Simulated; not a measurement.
## Changed inputs in constrained RPA: TiO2 (1T sheet)

Aim: hold the target of a cRPA run on TiO2 (1T sheet) and move one thing at a time.

Calculated with an electronic-structure code; constrained RPA on PBEsol, plane waves, PAW.

### Step 1. Starting point

The cell holds 3 atoms: 1 Ti and 2 O. Cell: a = 2.958 Å, b = 2.958 Å, c = 28.557 Å, α = 90.0°, β = 90.0°, γ = 120.0°. Vacuum lies along c.

The structure was relaxed with PBEsol. The structure was generated from a model, not taken from a measurement. The runs that relaxed it are not among those shown. The program's search for lower electronic states was switched off, so nothing shows that the state found is the lowest. The default PAW set here is soft_2. Its files were made with PBE. The Coulomb interaction is cut off across the vacuum.

### Step 2. Base: Ti t2g, bands c1 to c3, 6×6×1 mesh, medium accuracy

Constrained RPA screens the interaction with every transition except those inside the target bands, which a later many-body model would treat itself.

input.yaml reads:

```yaml
crystal:
  lattice:
    - [0.0, 2.09137649, 2.09137649]
    - [2.09137649, -2.09137649, 0.0]
    - [16.48760825, 16.48760825, -16.48760825]
  atoms:
    - { symbol: Ti, position: [0.0, 0.0, 0.3217853089] }
    - { symbol: O, position: [0.3333333333, 0.6666666667, 0.3554249947] }
    - { symbol: O, position: [0.6666666667, 0.3333333333, 0.2881456232] }
  periodic: [true, true, false]
kpoints:
  mp_grid: { grid: [12, 12, 1] }
hamiltonian:
  xc: pbesol
scf:
  occupations: { method: gaussian, width: 0.08 }
  n_extra_bands: 19
  max_iter: 150
  lower_state_search: "off"
output:
  crpa:
    kmesh: [6, 6, 1]
    target_bands: [c1, c3]
    projections: [{ species: Ti, l: d, shell: 3, orbitals: [dxz, dyz, dxy] }]
  local_orbitals:
    kmesh: [12, 12, 1]
    orbitals: [{ species: Ti, l: d, shell: 3, orbitals: [dxz, dyz, dxy] }]
    window: { bands: [c1, c3] }
    seedname: lo
```

Command:

```console
$ dft run input.yaml --threads 4 --pin off --max-ram 14745MiB --backend cpu --events-out ev --progress --plain --runs-dir out
```

Numbers of over 12 decimals in the logs are rounded to 6 here.

Output:

```text
scf.n_extra_bands = 19 over 12 filled bands (N_el = 24.0): the run solves 31 bands
Engine: dft, aarch64-unknown-linux-gnu
Pseudopotentials: kind: paw
Pseudopotential: Ti, paw, valence charge 12, recommended cutoff 420 eV (normal), Ti.paw
Pseudopotential: O, paw, valence charge 6, recommended cutoff 420 eV (normal), O.paw
Functional definition: PBEsol
  exchange = pbesol_x
  correlation = pbesol_c
Crystal: 3 atoms, lattice volume = 216.343 Å³
Basis set: ecut = 420 eV, 4151 PW (Γ)
Bands: 31, of which v1, the nominal top of the filled ones, is band 12 counted from 1 (11 counted from 0)
Symmetry: 12 space group operations
Space group: P-3m1 (ITA 164), of the structure as read, at distance tolerance 6.0e-5 Å
k-points: 19 of 144
Non-local potential: Ti, projectors of the file, l = 0: 3, l = 1: 2, l = 2: 3, l = 3: 1
Non-local potential: O, projectors of the file, l = 0: 2, l = 1: 2, l = 2: 1
PAW form: soft (Blöchl's): semilocal exchange-correlation on the pseudo side does not see the compensation charge
PAW frozen core: Ti, regenerated for the run's functional, and the local potential with it (the file was generated under x = pbe(κ = 0.804, μ = 0.219515), c = pbe(β = 0.066725))
PAW frozen core: O, regenerated for the run's functional, and the local potential with it (the file was generated under x = pbe(κ = 0.804, μ = 0.219515), c = pbe(β = 0.066725))
PAW one-centre angular grid: Ti, 590 points (default); XC on 64 Gauss nodes
PAW one-centre angular grid: O, 110 points (default); XC on 64 Gauss nodes
Initial density: superposition of atomic densities (neutral atoms: chi_scale 0, normalization atom), corrected by the library's trained network
Initial wavefunctions: pseudopotential atomic-orbital guess
Functional: x = pbesol(κ = 0.804, μ = 0.123457), c = pbesol(β = 0.046)
SCF iter   1: F=—  HF=-3599.433098 eV  |F-HF|=—  |Δ(HF+E_count)|=         —  Δρ=7.34e-3  dr2=1.01e-1  ethr=1.77e-3  ⟨swp⟩=9.6  Hψ=3983  notcnv=0  defer=138
preconditioner: auto → none  [insulator: Δε(μ)=2.612 eV  Ē_g=17.056 eV  σ=0.080 eV  W_gap=1.00  n_scr=16 (ndim 8)  ℏωp=10.1 eV  f_vac=0.826  D(μ)=0.00/eV (n_scr^D=0)  ε∞_Penn≈1.4]
SCF iter   2: F=—  HF=-3599.450541 eV  |F-HF|=—  |Δ(HF+E_count)|=   1.74e-2  Δρ=9.30e-3  dr2=2.00e-1  ethr=4.21e-4  ⟨swp⟩=3.5  Hψ=1176  notcnv=0  defer=248
SCF iter   3: F=—  HF=-3599.415163 eV  |F-HF|=—  |Δ(HF+E_count)|=   3.54e-2  Δρ=2.27e-3  dr2=1.01e-2  ethr=4.21e-4  ⟨swp⟩=3.1  Hψ=584  notcnv=0  defer=248
SCF iter   4: F=—  HF=-3599.413478 eV  |F-HF|=—  |Δ(HF+E_count)|=   1.68e-3  Δρ=4.55e-4  dr2=2.73e-4  ethr=4.22e-5  ⟨swp⟩=3.5  Hψ=782  notcnv=0  defer=248
SCF iter   5: F=—  HF=-3599.413482 eV  |F-HF|=—  |Δ(HF+E_count)|=   3.56e-6  Δρ=2.86e-4  dr2=1.37e-4  ethr=1.14e-6  ⟨swp⟩=3.3  Hψ=773  notcnv=0  defer=248
[...]
SCF 1 converged in 8 iterations: F = -3599.413443 eV  dr2 = 4.08e-8
[...]
NSCF: frozen V_eff on 22 k-points
NSCF: frozen V_eff on 7 k-points
[...]
cRPA screening: q 1/36
cRPA screening: q 2/36
cRPA screening: q 8/36 (q-point 3)
cRPA screening: q 14/36 (q-point 4)
cRPA screening: q 17/36 (q-point 8)
cRPA screening: q 23/36 (q-point 9)
cRPA screening: q 35/36 (q-point 15)
SCF converged after 8 iterations
Free energy (F): -3599.413443 eV
Harris-Foulkes:  -3599.413443 eV  (|F-HF|=2.96e-8)
Internal energy: -3599.413443 eV  (E = F + TS)
E sigma→0 (E₀):  -3599.413443 eV
Fermi energy:    -6.967571 eV
--- Per-component energies (eV) ---
  E_band       = -597.906115
  E_kinetic    = 622.357007
  E_local      = -44112.080519  (includes V_loc(G=0)·N_el)
  E_nonlocal   = 100.307194
  E_hartree    = 21669.464754
  E_xc         = -243.531121
  E_vxc        = -309.929174  (∫ρ·V_xc dr)
  E_paw        = -1324.355679  (= ΣΔE_a)
  E_vpaw       = -237.517104  (= ΣTr[D̂ρ^β])
  E_aug_tail   = 0.005116  (compensation charges beyond the density's cutoff)
  E_ewald      = 19688.209845
  E_core_change = 0.209960  (= ΣΔE_core)
  E_smearing   = -0.000000  (= −TS)
  E_closure    = -0.000000  (closes the sum)
  Σ components = -3599.413443   (vs F -3599.413443, Δ=0.00e0)
--- Band table (eV; the first three rows and the last of 19) ---
  k-point 0: bands = [... 8 lower, -12.0771, -9.0471, -8.5112, -8.5112, -5.5685, -5.5685, -3.7654, -1.1840 (-1.1840°), ... 15 higher]
  k-point 1: bands = [... 8 lower, -12.0012, -8.9619, -8.8094, -8.6748, -5.4649, -5.3904, -3.7923, -1.4521 (-1.4521°), ... 15 higher]
  k-point 2: bands = [... 8 lower, -11.7503, -9.7255, -9.0285, -8.5540, -5.2923, -5.0083, -3.8844, -1.9168, ... 15 higher]
  k-point 18: bands = [... 8 lower, -11.1868, -9.8371, -9.8371, -9.4373, -5.3320, -4.2187, -4.2187, -1.7604, ... 15 higher]
  ° read free of the cell's end (the report's vacuum.weakly_bound_levels)
  °? not known for the slab's own: over its row's bound_up_to_ev there, or no deeper under its free states than its continued_xc_part_ev in size
--- cRPA (band scheme, projected local orbitals): target bands 13..15 (1-based), 3 Wannier function(s), 6×6×1 mesh, 30 bands' worth read of 35 solved, ecut_chi 136.0 eV, v(q+G=0) probe_charge, pair densities all_electron ---
  bands read: the sum over 30 bands ends inside a degenerate multiplet in 2 slots, whose members it reads at an even weight; the widest, k=14: bands 30 to 31 (counted from 1) at 1/2 each
  χ-basis size per q: N_G = 763..798
  window electrons = 0.0000, filled by tetrahedron_uncorrected; constrained ε̄⁻¹(q = 0, 0) head = 0.669759; min gauge Gram eig = 0.6279
  Kanamori averages over each shell's own Wannier functions (sites counted from 0, functions from 1):
    Site 0, 3D, 3 of 5 d orbitals (Wannier functions 1, 2, 3; wannier90's mr 2, 3, 5):
      screened: U = 4.4502 eV, U' = 3.6044 eV, J = 0.4125 eV
      screened, to within: U = 1.1e-2 eV, U' = 1.1e-2 eV, J = 6.1e-4 eV
      bare: V = 15.7056 eV, V' = 14.5456 eV, J = 0.5504 eV
  Hermiticity witness max|P − P†| over intra, direct and exchange elements: 7.11e-15 eV (screened), 5.41e-17 eV (bare)
  Reality witness max|Im| over intra, direct and exchange elements: 5.26e-17 eV (screened), 3.84e-17 eV (bare)
```

Wall time 45 s (4 threads of Arm Neoverse V1, shared host); peak memory 1.3 GiB; 2.8 min of CPU time.

In the SCF lines HF is the Harris–Foulkes energy and dr2 the Hartree energy of the density residual, in eV; the loop may stop once dr2 is under the threshold and the program's other checks hold. Hψ counts applications of the Hamiltonian.

Numbers from this step:

```
U                                                 : 4.450 eV
U prime (inter-orbital)                           : 3.604 eV
J                                                 : 0.4125 eV
bare V                                            : 15.71 eV
bare J                                            : 0.5504 eV
stated bound on U                                 : 0.01010 eV
U over bare V                                     : 0.2833
electrons in the window                           : 0
head of the constrained inverse dielectric matrix : 0.6698
least eigenvalue of the projection's overlap      : 0.6279
target functions                                  : 3
bands in the sums                                 : 30
r.m.s. miss of the model bands                    : 1.35e-4 eV
width of the target bands                         : 1.803 eV
weight of the projected orbitals in the window    : 0.8326
```

On the Ti t2g shell, screening brings the on-site interaction from 15.7 eV down to U = 4.45 eV.

### Step 3. Changed: 9×9×1 mesh

Edit input.yaml of step 2 so:

```diff
@@ -21,9 +21,4 @@
   crpa:
-    kmesh: [6, 6, 1]
+    kmesh: [9, 9, 1]
     target_bands: [c1, c3]
     projections: [{ species: Ti, l: d, shell: 3, orbitals: [dxz, dyz, dxy] }]
-  local_orbitals:
-    kmesh: [12, 12, 1]
-    orbitals: [{ species: Ti, l: d, shell: 3, orbitals: [dxz, dyz, dxy] }]
-    window: { bands: [c1, c3] }
-    seedname: lo
```

Output:

```text
[...]
Crystal: 3 atoms, lattice volume = 216.343 Å³
Basis set: ecut = 420 eV, 4151 PW (Γ)
Bands: 31, of which v1, the nominal top of the filled ones, is band 12 counted from 1 (11 counted from 0)
Symmetry: 12 space group operations
[...]
k-points: 19 of 144
[...]
SCF iter   1: F=—  HF=-3599.433098 eV  |F-HF|=—  |Δ(HF+E_count)|=         —  Δρ=7.34e-3  dr2=1.01e-1  ethr=1.77e-3  ⟨swp⟩=9.6  Hψ=3983  notcnv=0  defer=138
[...]
SCF iter   8: F=-3599.413443 eV  HF=-3599.413443 eV  |F-HF|=2.96e-8  |Δ(HF+E_count)|=   8.81e-7  Δρ=5.22e-6  dr2=4.08e-8  ethr=4.17e-10  ⟨swp⟩=20.3  Hψ=6150  notcnv=0
SCF 1 converged in 8 iterations: F = -3599.413443 eV  dr2 = 4.08e-8
[...]
NSCF: frozen V_eff on 12 k-points
[...]
cRPA screening: q 1/81
cRPA screening: q 2/81
cRPA screening: q 8/81 (q-point 3)
cRPA screening: q 14/81 (q-point 4)
cRPA screening: q 20/81 (q-point 5)
[...]
Internal energy: -3599.413443 eV  (E = F + TS)
E sigma→0 (E₀):  -3599.413443 eV
Fermi energy:    -6.967571 eV
[...]
--- Band table (eV; the first three rows and the last of 19) ---
  k-point 0: bands = [... 8 lower, -12.0771, -9.0471, -8.5112, -8.5112, -5.5685, -5.5685, -3.7654, -1.1840 (-1.1840°), ... 15 higher]
  k-point 1: bands = [... 8 lower, -12.0012, -8.9619, -8.8094, -8.6748, -5.4649, -5.3904, -3.7923, -1.4521 (-1.4521°), ... 15 higher]
  k-point 2: bands = [... 8 lower, -11.7503, -9.7255, -9.0285, -8.5540, -5.2923, -5.0083, -3.8844, -1.9168, ... 15 higher]
  k-point 18: bands = [... 8 lower, -11.1868, -9.8371, -9.8371, -9.4373, -5.3320, -4.2187, -4.2187, -1.7604, ... 15 higher]
  ° read free of the cell's end (the report's vacuum.weakly_bound_levels)
[...]
χ-basis size per q: N_G = 759..792
[...]
Site 0, 3D, 3 of 5 d orbitals (Wannier functions 1, 2, 3; wannier90's mr 2, 3, 5):
      screened: U = 4.4538 eV, U' = 3.6084 eV, J = 0.4123 eV
      screened, to within: U = 1.1e-2 eV, U' = 1.1e-2 eV, J = 5.8e-4 eV
      bare: V = 15.6889 eV, V' = 14.5292 eV, J = 0.5502 eV
[...]
[key lines of the parts left out:]
SCF converged after 8 iterations
Free energy (F): -3599.413443 eV
```

It took 2.1 min on 4 threads; peak memory 1.4 GiB; 8.1 min of CPU time.

This step gave:

```yaml
u: 4.454 eV
u_prime_inter_orbital: 3.608 eV
j: 0.4123 eV
bare_v: 15.69 eV
bare_j: 0.5502 eV
stated_bound_on_u: 0.01005 eV
u_over_bare_v: 0.2839
electrons_in_the_window: 0
head_of_the_constrained_inverse_dielectric_matrix: 0.6875
least_eigenvalue_of_the_projection_s_overlap: 0.6300
target_functions: 3
bands_in_the_sums: 30
width_of_the_target_bands: 1.803 eV
weight_of_the_projected_orbitals_in_the_window: 0.8326
```

On the Ti t2g shell, screening brings the on-site interaction from 15.7 eV down to U = 4.45 eV.

### Step 4. Changed: accuracy low

Edit input.yaml of step 3 so:

```diff
@@ -21,4 +21,5 @@
   crpa:
-    kmesh: [9, 9, 1]
+    kmesh: [6, 6, 1]
     target_bands: [c1, c3]
     projections: [{ species: Ti, l: d, shell: 3, orbitals: [dxz, dyz, dxy] }]
+    accuracy: low
```

Output:

```text
[...]
Crystal: 3 atoms, lattice volume = 216.343 Å³
Basis set: ecut = 420 eV, 4151 PW (Γ)
Bands: 31, of which v1, the nominal top of the filled ones, is band 12 counted from 1 (11 counted from 0)
Symmetry: 12 space group operations
[...]
k-points: 19 of 144
[...]
° read free of the cell's end (the report's vacuum.weakly_bound_levels)
[...]
χ-basis size per q: N_G = 763..798
[...]
Site 0, 3D, 3 of 5 d orbitals (Wannier functions 1, 2, 3; wannier90's mr 2, 3, 5):
      screened: U = 4.4043 eV, U' = 3.5648 eV, J = 0.4092 eV
      screened, to within: U = 1.4e-1 eV, U' = 1.4e-1 eV, J = 1.1e-2 eV
      bare: V = 15.7056 eV, V' = 14.5456 eV, J = 0.5504 eV
[...]
[key lines of the parts left out:]
SCF converged after 8 iterations
Free energy (F): -3599.413443 eV
Fermi energy:    -6.967571 eV
```

It took 30 s on 4 threads; peak memory 1.3 GiB; 1.9 min of CPU time.

This step gave:

```yaml
u: 4.404 eV
u_prime_inter_orbital: 3.565 eV
j: 0.4092 eV
bare_v: 15.71 eV
bare_j: 0.5504 eV
stated_bound_on_u: 0.1322 eV
u_over_bare_v: 0.2804
electrons_in_the_window: 0
head_of_the_constrained_inverse_dielectric_matrix: 0.6698
least_eigenvalue_of_the_projection_s_overlap: 0.6279
target_functions: 3
bands_in_the_sums: 30
width_of_the_target_bands: 1.803 eV
weight_of_the_projected_orbitals_in_the_window: 0.8326
```

On the Ti t2g shell, screening brings the on-site interaction from 15.7 eV down to U = 4.40 eV.

### Step 5. Changed: smooth pair densities

Edit input.yaml of step 4 so:

```diff
@@ -24,2 +24,2 @@
     projections: [{ species: Ti, l: d, shell: 3, orbitals: [dxz, dyz, dxy] }]
-    accuracy: low
+    pair_densities: pseudo
```

Output:

```text
[...]
Crystal: 3 atoms, lattice volume = 216.343 Å³
Basis set: ecut = 420 eV, 4151 PW (Γ)
Bands: 31, of which v1, the nominal top of the filled ones, is band 12 counted from 1 (11 counted from 0)
Symmetry: 12 space group operations
[...]
k-points: 19 of 144
[...]
° read free of the cell's end (the report's vacuum.weakly_bound_levels)
[...]
χ-basis size per q: N_G = 763..798
[...]
Site 0, 3D, 3 of 5 d orbitals (Wannier functions 1, 2, 3; wannier90's mr 2, 3, 5):
      screened: U = 4.4635 eV, U' = 3.6004 eV, J = 0.4210 eV
      screened, to within: U = 1.2e-2 eV, U' = 1.2e-2 eV, J = 3.1e-4 eV
      screened, sum over states alone: U = 4.7631 eV, U' = 3.7446 eV, J = 0.5025 eV
      bare: V = 15.7056 eV, V' = 14.5456 eV, J = 0.5504 eV
[...]
[key lines of the parts left out:]
SCF converged after 8 iterations
Free energy (F): -3599.413443 eV
Fermi energy:    -6.967571 eV
```

Run time: 41 s. Hardware: 4 threads; peak memory 1.3 GiB.

Numbers from this step:

| Item | Value |
| --- | --- |
| U | 4.464 eV |
| U prime (inter-orbital) | 3.600 eV |
| J | 0.4210 eV |
| bare V | 15.71 eV |
| bare J | 0.5504 eV |
| stated bound on U | 0.01140 eV |
| U over bare V | 0.2842 |
| electrons in the window | 0 |
| head of the constrained inverse dielectric matrix | 0.6698 |
| least eigenvalue of the projection's overlap | 0.6279 |
| target functions | 3 |
| bands in the sums | 30 |
| width of the target bands | 1.803 eV |
| weight of the projected orbitals in the window | 0.8326 |

On the Ti t2g shell, screening brings the on-site interaction from 15.7 eV down to U = 4.46 eV.

(Part 1 of 2 ends here.)

[Paths, hosts, dates, memory and timing lines, banners, echoed tables and standing remarks are left out of the program output.]

[Logs are printed without paths, hosts, clocks, repeated set-up lines and the standing remarks that a program may print on its own settings, such as how far it seeks lower states.]

[Runs of the session that timed out or met a known fault of the program may be left out.]

[Hosts, paths, dates, database ids (printed as entryN), source tags and the programs' standing remarks are cut or masked in the printed files.]
